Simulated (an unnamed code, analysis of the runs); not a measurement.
# Scatterers in a linear Sn chain, part 2 of 3

Which defect blocks the current most, and in which spin?

unnamed code; DFT PBEsol, plane waves, PAW; relaxation of a chain's period (the session's first sound run).

So far, conductance of the junction (G₀): step 5 (transmission between the leads, 12 atoms, defect one Sn …) 1.30.

**6. Landauer integrals, 12 atoms**

This step: Landauer integrals over the computed T(E), interpolated linearly between its energies (analysis of the runs above).

Conductance and thermopower are moments of T(E) over the thermal window; sliding the window along E stands for a gate that leaves T(E) rigid.

Numbers from this step:

| Quantity | Value |
| --- | --- |
| conductance at 300 K, interpolated from T(E) | 1.299 G₀ |
| thermopower at 300 K | 7.014 μV/K |
| Lorenz number over L0 | 0.9922 |

T(E) held rigid; rough near sharp steps of T(E). Table of conductance at 300 K by shift of the leads' level:

```csv
shift of the leads' level (eV),conductance at 300 K (G₀)
-1.6,0.360
-1.4,0.444
-1.2,0.514
-1.0,0.568
-0.8,0.623
-0.6,0.779
-0.4,1.11
-0.2,1.42
0.0,1.30
0.2,1.07
0.4,0.957
0.6,0.928
0.8,0.950
1.0,1.01
1.2,1.12
1.4,1.28
1.6,1.47
```

T(E) held rigid; rough near sharp steps of T(E). The thermopower at 300 K by shift of the leads' level:

| shift of the leads' level (eV) | thermopower at 300 K (μV/K) |
| --- | --- |
| -1.65 | -9.89 |
| -1.55 | -8.34 |
| -1.40 | -6.43 |
| -1.30 | -5.37 |
| -1.20 | -4.45 |
| -1.10 | -3.66 |
| -0.95 | -2.91 |
| -0.85 | -3.81 |
| -0.75 | -6.72 |
| -0.65 | -9.75 |
| -0.50 | -13.1 |
| -0.40 | -13.4 |
| -0.30 | -9.54 |
| -0.15 | 0.771 |
| -0.05 | 5.76 |
| 0.05 | 7.48 |
| 0.15 | 6.72 |
| 0.30 | 4.07 |
| 0.40 | 2.43 |
| 0.50 | 1.11 |
| 0.65 | -0.418 |
| 0.75 | -1.25 |
| 0.85 | -2.00 |
| 0.95 | -2.71 |
| 1.10 | -3.70 |
| 1.20 | -4.31 |
| 1.30 | -4.82 |
| 1.40 | -5.17 |
| 1.55 | -5.19 |
| 1.65 | -4.78 |

The two levels move by half the bias each and T(E) is held rigid. Table of current from the zero-bias T(E) by bias:

| bias (V) | current from the zero-bias T(E) (μA) |
| --- | --- |
| 0.000 | 0 |
| 0.100 | 10.1 |
| 0.200 | 20.1 |
| 0.300 | 30.0 |
| 0.400 | 39.8 |
| 0.500 | 49.3 |
| 0.600 | 58.4 |
| 0.700 | 67.1 |
| 0.800 | 75.3 |
| 0.900 | 83.1 |
| 1.000 | 90.5 |
| 1.100 | 97.5 |
| 1.200 | 104 |
| 1.300 | 111 |
| 1.400 | 117 |
| 1.500 | 123 |
| 1.600 | 129 |
| 1.700 | 135 |
| 1.800 | 142 |
| 1.900 | 148 |
| 2.000 | 154 |

By hand, Mott's formula: S = −(π²k²T/3e) d ln T/dE, and π²k²T/3e = 7.33 μV/K × eV at 300 K. The computed T is 1.39 at -0.075 eV and 1.21 at +0.065 eV, so d ln T/dE ≈ -0.989 per eV and S ≈ 7.25 μV/K, against 7.01 from the integrals.

The thermopower is 7.01 μV/K. The Lorenz ratio is 0.99, where the Wiedemann-Franz law gives 1. Moving the level by up to 0.1 eV either way gives 3.7 to 7.5 μV/K.

**7. Relaxation of the scattering region, 12 atoms, defect one Sn replaced by Be**

This step: DFT PBEsol, plane waves, PAW; relaxation of a junction in a chain, ends held (unnamed code).

System of this step: linear Sn chain, one Sn replaced by Be. The cell holds 12 atoms: 11 Sn and 1 Be. Its edges and angles: a = 7.500 Å, b = 7.500 Å, c = 31.572 Å, α = 90.0°, β = 90.0°, γ = 90.0°. Regions: held atoms, 7 atoms (7 Sn); free atoms, 5 atoms (4 Sn and 1 Be). Vacuum lies along a and b. The structure's axis is c.

File input.yaml:

```yaml
crystal:
  lattice:
    - [7.5, 0.0, 0.0]
    - [0.0, 7.5, 0.0]
    - [0.0, 0.0, 31.5719294596]
  atoms:
    - { symbol: Sn, position: [0.5, 0.5, 0.0] }
    - { symbol: Sn, position: [0.5, 0.5, 0.085376287] }
    - { symbol: Sn, position: [0.5, 0.5, 0.170752575] }
    - { symbol: Sn, position: [0.5, 0.5, 0.256128862] }
    - { symbol: Sn, position: [0.5, 0.5, 0.341505149] }
    - { symbol: Sn, position: [0.5, 0.5, 0.426881437] }
    - { symbol: Be, position: [0.5, 0.5, 0.5] }
    - { symbol: Sn, position: [0.5, 0.5, 0.573118563] }
    - { symbol: Sn, position: [0.5, 0.5, 0.658494851] }
    - { symbol: Sn, position: [0.5, 0.5, 0.743871138] }
    - { symbol: Sn, position: [0.5, 0.5, 0.829247425] }
    - { symbol: Sn, position: [0.5, 0.5, 0.914623713] }
kpoints:
  mp_grid: { grid: [1, 1, 2] }
scf:
  occupations: { method: fermi_dirac, width: 0.05 }
hamiltonian:
  xc: pbesol
relax:
  constraints: [{ sites: [0, 1, 2, 3, 9, 10, 11] }]
  f_tol: 0.03
  max_steps: 40
```

Command:

```console
$ dft run input.yaml --threads 4 --pin off --max-ram 8192MiB --backend cpu --events-out ev --progress --plain --runs-dir out
```

The job ended after 12 s (4 threads of AMD EPYC 7B13 (Zen 3), shared host; peak memory 2.2 GiB).

Relaxation path:

| step | energy less that of the first step (eV) | largest force component (eV/Å) |
| --- | --- | --- |
| 1 | 0.0000 | 0.9139 |
| 2 | -0.0719 | 0.3902 |
| 3 | -0.0858 | 0.0290 |
| 4 | -0.0858 | 0.0290 |

Forces are held to the 16 operations that the run works with; a distortion that breaks them can't arise in this run.

The atoms that moved most (Å):

```csv
atom,dx,dy,dz,length
Sn5,0.000,0.000,0.101,0.101
Sn9,0.000,0.000,-0.101,0.101
Sn6,0.000,0.000,0.017,0.017
Sn8,0.000,0.000,-0.017,0.017
```

This step gave:

```
energy at zero smearing : -65518.2046 eV
```

The largest force component on a free atom ends at 0.029 eV/Å, under the limit of 0.03. Be ends nearest to Sn at 2.29 Å and Sn at 2.29 Å.

**8. The open system, 12 atoms, defect one Sn replaced by Be**

This step: DFT PBEsol, plane waves, PAW; transmission of a junction in a chain (unnamed code).

The transmission is computed for this geometry in the same way.

File input.yaml:

```yaml
crystal:
  lattice:
    - [7.5, 0.0, 0.0]
    - [0.0, 7.5, 0.0]
    - [0.0, 0.0, 31.5719294596]
  atoms:
    - { symbol: Sn, position: [0.5, 0.5, 0.0] }
    - { symbol: Sn, position: [0.5, 0.5, 0.085376287] }
    - { symbol: Sn, position: [0.5, 0.5, 0.170752575] }
    - { symbol: Sn, position: [0.5, 0.5, 0.256128862] }
    - { symbol: Sn, position: [0.5, 0.5, 0.3447062825] }
    - { symbol: Sn, position: [0.5, 0.5, 0.4274226353] }
    - { symbol: Be, position: [0.5, 0.5, 0.5] }
    - { symbol: Sn, position: [0.5, 0.5, 0.5725773647] }
    - { symbol: Sn, position: [0.5, 0.5, 0.6552937175] }
    - { symbol: Sn, position: [0.5, 0.5, 0.743871138] }
    - { symbol: Sn, position: [0.5, 0.5, 0.829247425] }
    - { symbol: Sn, position: [0.5, 0.5, 0.914623713] }
kpoints:
  mp_grid: { grid: [1, 1, 4] }
scf:
  occupations: { method: fermi_dirac, width: 0.05 }
hamiltonian:
  xc: pbesol
output:
  transmission:
    e_range: [-2, 2]
    de: 0.035
    kmesh: [1, 1]
    reduced_basis: true
    leads: [[11, 0]]
  dos: { projected: true, e_range: [-4, 3] }
  write_potential: true
  write_density: true
  volumetric_format: npy
```

Wall time 41 s (4 threads); peak memory 2.9 GiB; 2.5 min of CPU time.

This step gave:

- energy at zero smearing: -65518.1919 eV
- transmission at the energy nearest the Fermi level, one spin: 1.707
- step of the lead's Hamiltonian: 40.5 meV
- conductance of the junction: 1.703 G₀

The transmission, one spin by energy, zero at the Fermi level:

| energy (eV) | transmission, one spin |
| --- | --- |
| -2.000 | 0.394 |
| -1.895 | 0.392 |
| -1.790 | 0.391 |
| -1.685 | 0.390 |
| -1.615 | 0.389 |
| -1.510 | 0.389 |
| -1.405 | 0.388 |
| -1.300 | 0.387 |
| -1.195 | 0.386 |
| -1.090 | 0.384 |
| -0.985 | 0.382 |
| -0.915 | 0.380 |
| -0.810 | 0.664 |
| -0.705 | 1.40 |
| -0.600 | 1.93 |
| -0.495 | 2.05 |
| -0.390 | 2.01 |
| -0.285 | 1.94 |
| -0.215 | 1.88 |
| -0.110 | 1.80 |
| -0.005 | 1.71 |
| 0.100 | 1.61 |
| 0.205 | 1.53 |
| 0.310 | 1.47 |
| 0.415 | 1.43 |
| 0.485 | 1.43 |
| 0.590 | 1.46 |
| 0.695 | 1.53 |
| 0.800 | 1.63 |
| 0.905 | 1.76 |
| 1.010 | 1.90 |
| 1.115 | 2.04 |
| 1.185 | 2.11 |
| 1.290 | 2.20 |
| 1.395 | 2.26 |
| 1.500 | 2.30 |
| 1.605 | 2.32 |
| 1.710 | 2.33 |
| 1.815 | 2.33 |
| 1.885 | 2.32 |

Open channels of the lead, one spin against energy, zero at the Fermi level:

energy (eV), open channels of the lead, one spin and a bar from the least value:
```
    -2.00       1.00 
    -1.90       1.00 
    -1.79       1.00 
    -1.69       1.00 
    -1.58       1.00 
    -1.48       1.00 
    -1.37       1.00 
    -1.23       1.00 
    -1.12       1.00 
    -1.02       1.00 
    -0.92       1.00 
    -0.81       3.00 ##############################
    -0.70       3.00 ##############################
    -0.60       3.00 ##############################
    -0.49       3.00 ##############################
    -0.39       3.00 ##############################
    -0.28       3.00 ##############################
    -0.18       3.00 ##############################
    -0.07       3.00 ##############################
    -0.01       3.00 ##############################
     0.07       3.00 ##############################
     0.17       3.00 ##############################
     0.28       3.00 ##############################
     0.38       3.00 ##############################
     0.48       3.00 ##############################
     0.59       3.00 ##############################
     0.69       3.00 ##############################
     0.80       3.00 ##############################
     0.91       3.00 ##############################
     1.01       3.00 ##############################
     1.11       3.00 ##############################
     1.22       3.00 ##############################
     1.36       3.00 ##############################
     1.47       3.00 ##############################
     1.57       3.00 ##############################
     1.68       3.00 ##############################
     1.78       3.00 ##############################
     1.89       3.00 ##############################
     1.99       3.00 ##############################
```

Projected DOS an atom over height of the atomic layer and energy from the Fermi level. Layers: Sn Sn Sn Sn Sn Sn Be Sn Sn Sn Sn Sn (hydrogen named only where alone); broadened by a Gaussian of 0.15 eV, since few k-points sample the long cell.

Ten even steps from '_' (0.00 states/eV) to '@' (2.52 states/eV), each cell a mean:
```
..----..==::__::==..----
--..--::::::__::::::--..
==..--::--::__::--::--..
::==::==::--__--::==::==
::**::**::++__++::**::**
==::--==::++__++::==--::
==--==----**__**----==--
==++++--**%%__%%**--++++
######%%@@@@__@@@@%%####
%%%%%%##**++__++**##%%%%
::::::....______....::::
________________________
________________________
____........__........__
________________________
________________________
............__..........
............__..........
________________________
________________________
________________________
::::::::....__....::::::
```
Columns: height of the atomic layer (Å) from 0 to 28.9 (not evenly spaced); rows upwards: energy from the Fermi level (eV) from -3.98 to 1.47.

The conductance is 1.70 G₀, with 3 channels a spin open in the lead. The lead's Hamiltonian steps by 40.5 meV, which the program calls too much for a lead.

**9. Conductance and thermopower from T(E), 12 atoms**

This step: Landauer integrals over the computed T(E), interpolated linearly between its energies (analysis of the runs above).

Numbers from this step:

```
conductance at 300 K, interpolated from T(E) : 1.703 G₀
thermopower at 300 K                         : 3.807 μV/K
Lorenz number over L0                        : 0.9987
```

T(E) held rigid; rough near sharp steps of T(E). Table of conductance at 300 K by shift of the leads' level:

```csv
shift of the leads' level (eV),conductance at 300 K (G₀)
-1.6,0.389
-1.4,0.388
-1.2,0.386
-1.0,0.384
-0.8,0.768
-0.6,1.89
-0.4,2.01
-0.2,1.87
0.0,1.70
0.2,1.54
0.4,1.44
0.6,1.47
0.8,1.64
1.0,1.89
1.2,2.12
1.4,2.26
1.6,2.32
```

T(E) held rigid; rough near sharp steps of T(E). Thermopower at 300 K against shift of the leads' level:

| shift of the leads' level (eV) | thermopower at 300 K (μV/K) |
| --- | --- |
| -1.65 | 0.104 |
| -1.55 | 0.102 |
| -1.45 | 0.130 |
| -1.40 | 0.154 |
| -1.30 | 0.216 |
| -1.20 | 0.292 |
| -1.10 | 0.307 |
| -1.05 | -0.0160 |
| -0.95 | -9.47 |
| -0.85 | -43.8 |
| -0.75 | -44.0 |
| -0.65 | -20.6 |
| -0.60 | -11.3 |
| -0.50 | -1.52 |
| -0.40 | 1.72 |
| -0.30 | 2.71 |
| -0.20 | 3.11 |
| -0.15 | 3.29 |
| -0.05 | 3.66 |
| 0.05 | 3.88 |
| 0.15 | 3.69 |
| 0.20 | 3.39 |
| 0.30 | 2.38 |
| 0.40 | 0.929 |
| 0.50 | -0.771 |
| 0.60 | -2.48 |
| 0.65 | -3.26 |
| 0.75 | -4.52 |
| 0.85 | -5.24 |
| 0.95 | -5.30 |
| 1.05 | -4.76 |
| 1.10 | -4.32 |
| 1.20 | -3.29 |
| 1.30 | -2.27 |
| 1.40 | -1.44 |
| 1.45 | -1.12 |
| 1.55 | -0.639 |
| 1.65 | -0.292 |

The two levels move by half the bias each and T(E) is held rigid. Current from the zero-bias T(E) against bias:

```csv
bias (V),current from the zero-bias T(E) (μA)
0.000,0
0.100,13.2
0.200,26.4
0.300,39.6
0.400,52.8
0.500,66.0
0.600,79.2
0.700,92.5
0.800,106
0.900,119
1.000,133
1.100,146
1.200,159
1.300,172
1.400,184
1.500,195
1.600,205
1.700,214
1.800,222
1.900,231
2.000,239
```

The thermopower is 3.81 μV/K. The Lorenz ratio is 1.00, where the Wiedemann-Franz law gives 1. Moving the level by up to 0.1 eV either way gives 3.5 to 3.9 μV/K.

**10. Relaxing the junction, 13 atoms, defect H placed at the side, bridge site**

This step: DFT PBEsol, plane waves, PAW; relaxation of a junction in a chain, ends held (unnamed code).

System of this step: linear Sn chain, H placed at the side, bridge site. The cell holds 13 atoms: 12 Sn and 1 H. Cell: a = 7.500 Å, b = 7.500 Å, c = 32.346 Å, α = 90.0°, β = 90.0°, γ = 90.0°. Regions: held atoms, 7 atoms (7 Sn); free atoms, 6 atoms (5 Sn and 1 H). Vacuum lies along a and b. The structure's axis is c.

6 atoms at the defect are free to relax, while 7 stay where the perfect chain has them, so that the ends still repeat as a lead.

File input.yaml:

```yaml
crystal:
  lattice:
    - [7.5, 0.0, 0.0]
    - [0.0, 7.5, 0.0]
    - [0.0, 0.0, 32.3459294596]
  atoms:
    - { symbol: Sn, position: [0.5, 0.5, 0.0] }
    - { symbol: Sn, position: [0.5, 0.5, 0.083333333] }
    - { symbol: Sn, position: [0.5, 0.5, 0.166666667] }
    - { symbol: Sn, position: [0.5, 0.5, 0.25] }
    - { symbol: Sn, position: [0.5, 0.5, 0.333333333] }
    - { symbol: Sn, position: [0.5, 0.5, 0.416666667] }
    - { symbol: Sn, position: [0.5, 0.5, 0.5] }
    - { symbol: Sn, position: [0.5, 0.5, 0.583333333] }
    - { symbol: Sn, position: [0.5, 0.5, 0.666666667] }
    - { symbol: Sn, position: [0.5, 0.5, 0.75] }
    - { symbol: Sn, position: [0.5, 0.5, 0.833333333] }
    - { symbol: Sn, position: [0.5, 0.5, 0.916666667] }
    - { symbol: H, position: [0.5, 0.636504145, 0.539964843] }
kpoints:
  mp_grid: { grid: [1, 1, 2] }
scf:
  occupations: { method: fermi_dirac, width: 0.05 }
hamiltonian:
  xc: pbesol
relax:
  constraints: [{ sites: [0, 1, 2, 3, 9, 10, 11] }]
  f_tol: 0.03
  max_steps: 40
```

Run time: 74 s. Hardware: 4 threads; peak memory 2.3 GiB.

The steps of the relaxation:

| step | energy less that of the first step (eV) | largest force component (eV/Å) |
| --- | --- | --- |
| 1 | 0.0000 | 3.5145 |
| 2 | -0.7157 | 0.8560 |
| 3 | -0.7817 | 0.5717 |
| 4 | -0.8899 | 0.1807 |
| 5 | -1.0100 | 0.2588 |
| 6 | -1.1298 | 0.2273 |
| 7 | -1.1650 | 0.1040 |
| 8 | -1.1682 | 0.0547 |
| 9 | -1.1778 | 0.0474 |
| 10 | -1.1901 | 0.0517 |
| 11 | -1.1957 | 0.0520 |
| 12 | -1.1956 | 0.0914 |
| 13 | -1.1957 | 0.0521 |
| 14 | -1.1956 | 0.0915 |
| 15 | -1.2001 | 0.0208 |
| 16 | -1.2017 | 0.0346 |
| 17 | -1.2027 | 0.0483 |
| 18 | -1.2030 | 0.0165 |
| 19 | -1.2030 | 0.0165 |

Relaxation steps 12, 14 were tried and not accepted.

Forces are held to the 2 operations that the run works with; a distortion that breaks them can't arise in this run.

The atoms that moved most (Å):

| atom | dx | dy | dz | length |
| --- | --- | --- | --- | --- |
| Sn9 | 0.000 | 1.111 | 0.153 | 1.121 |
| Sn6 | 0.000 | 0.677 | 0.193 | 0.704 |
| Sn8 | 0.000 | -0.384 | 0.331 | 0.507 |
| Sn7 | 0.000 | -0.445 | 0.241 | 0.507 |
| Sn5 | 0.000 | 0.438 | 0.129 | 0.456 |
| H13 | 0.000 | -0.012 | 0.327 | 0.328 |

Final coordinates:

```cif
data_structure
_symmetry_space_group_name_H-M 'P 1'
_symmetry_Int_Tables_number 1
_cell_length_a 7.5000
_cell_length_b 7.5000
_cell_length_c 32.3459
_cell_angle_alpha 90.000
_cell_angle_beta 90.000
_cell_angle_gamma 90.000
_cell_volume 1819.46
loop_
_atom_site_label
_atom_site_type_symbol
_atom_site_fract_x
_atom_site_fract_y
_atom_site_fract_z
_atom_site_occupancy
Sn1 Sn 0.50000 0.50000 0.00000 1
Sn2 Sn 0.50000 0.50000 0.08333 1
Sn3 Sn 0.50000 0.50000 0.16667 1
Sn4 Sn 0.50000 0.50000 0.25000 1
Sn5 Sn 0.50000 0.55838 0.33731 1
Sn6 Sn 0.50000 0.59033 0.42263 1
Sn7 Sn 0.50000 0.44061 0.50746 1
Sn8 Sn 0.50000 0.44882 0.59357 1
Sn9 Sn 0.50000 0.64812 0.67141 1
Sn10 Sn 0.50000 0.50000 0.75000 1
Sn11 Sn 0.50000 0.50000 0.83333 1
Sn12 Sn 0.50000 0.50000 0.91667 1
H13 H 0.50000 0.63490 0.55009 1
```

Numbers from this step:

```
energy at zero smearing : -71394.3819 eV
```

The largest force component on a free atom ends at 0.016 eV/Å, under the limit of 0.03. H ends nearest to Sn at 1.98 Å and Sn at 2.01 Å. 5 atoms of the wire itself, hydrogen apart, moved by over 0.45 Å, up to 1.12 Å.

(Part 2 of 3 ends here.)

[Logs are printed without paths, hosts, clocks, repeated set-up lines and the standing remarks that a program may print on its own settings, such as how far it seeks lower states.]

[Hosts, paths, dates, database ids (printed as entryN), source tags and the programs' standing remarks are cut or masked in the printed files.]
